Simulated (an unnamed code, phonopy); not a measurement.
# SiBi (hypothetical): free energy at 0 K against volume, fitted and tested on a withheld row

System: SiBi (hypothetical), 1 Si and 1 Bi in the cell, space group Fm-3m. From the study “Quasi-harmonic thermodynamics of SiBi (hypothetical, Fm-3m)”.

Method: DFT PBEsol, scalar-relativistic, plane waves, PAW (unnamed code). C_P at room temperature is 102 % of the classical 3R an atom; C_V is 98 %, and the rest is expansion work. In this metal the study includes the electrons' free energy, which adds a term that grows with temperature, so the heat capacities need not level off at 3R.

The table, with one value held back:

```csv
volume (Å³/atom),free energy at 0 K (meV/atom)
24.368,1.75
24.735,2.13
25.155,5.23
25.558,?
25.968,18.34
```

**Question.** Fit the rows given and predict the free energy at 0 K at volume = 25.558 Å³/atom.

**Law.** Energy against volume follows the Birch–Murnaghan form, which is a polynomial in the Eulerian strain: second order (which fixes B′ at 4), a parabola in t = (V/25.155)^(−2/3) − 1. In symbols, E = c0 + c1 t + c2 t², with free energy at 0 K in meV/atom.

**Fit.** Least squares on 4 rows gives c0 = 5.2219, c1 = -396.166 and c2 = 10918.9.

```csv
volume (Å³/atom),t,computed,fit,computed − fit
24.368,0.021417,1.75,1.746,0.004
24.735,0.011288,2.13,2.141,-0.011
25.155,0,5.23,5.222,0.008
25.968,-0.020982,18.34,18.341,-0.001
```

The slope vanishes at t = 0.01814, so the minimum lies at V = 25.155 × (1 + t)^(−3/2) = 24.49 Å³/atom. There B = V d²E/dV² = (4/9)(1 + t)² (d²E/dt²) / V = 65.8 GPa.

**Prediction.** At volume = 25.558 Å³/atom, t = -0.01054, so the law predicts 10.610 meV/atom. The computed value is 10.63 meV/atom, 0.020 above the prediction. The row lies between fitted rows, so this is an interpolation.

Wall times in the study that this comes from, which may hold more runs than are used here (unnamed code, PBEsol, SiBi, 2 atoms), all on 4 threads of Arm Neoverse V1, shared host:

| run | k-mesh | cutoff | q-mesh | runs | wall time |
| --- | --- | --- | --- | --- | --- |
| SCF | 6×6×6 | 420 eV | – | 1 | 0.44 s |
| cell relaxation | 12×12×12 | 420 eV | – | 2 | 3.3 to 4.2 s each |
| DFPT phonons and thermal expansion | 12×12×12 | 487.2 eV | 2×2×2 | 1 | 6.1 min |

[Logs are printed without paths, hosts, clocks, repeated set-up lines and the standing remarks that a program may print on its own settings, such as how far it seeks lower states.]

[Hosts, paths, dates, database ids (printed as entryN), source tags and the programs' standing remarks are cut or masked in the printed files.]

[A step with changed settings may run another functional than the one named; its input shows which.]
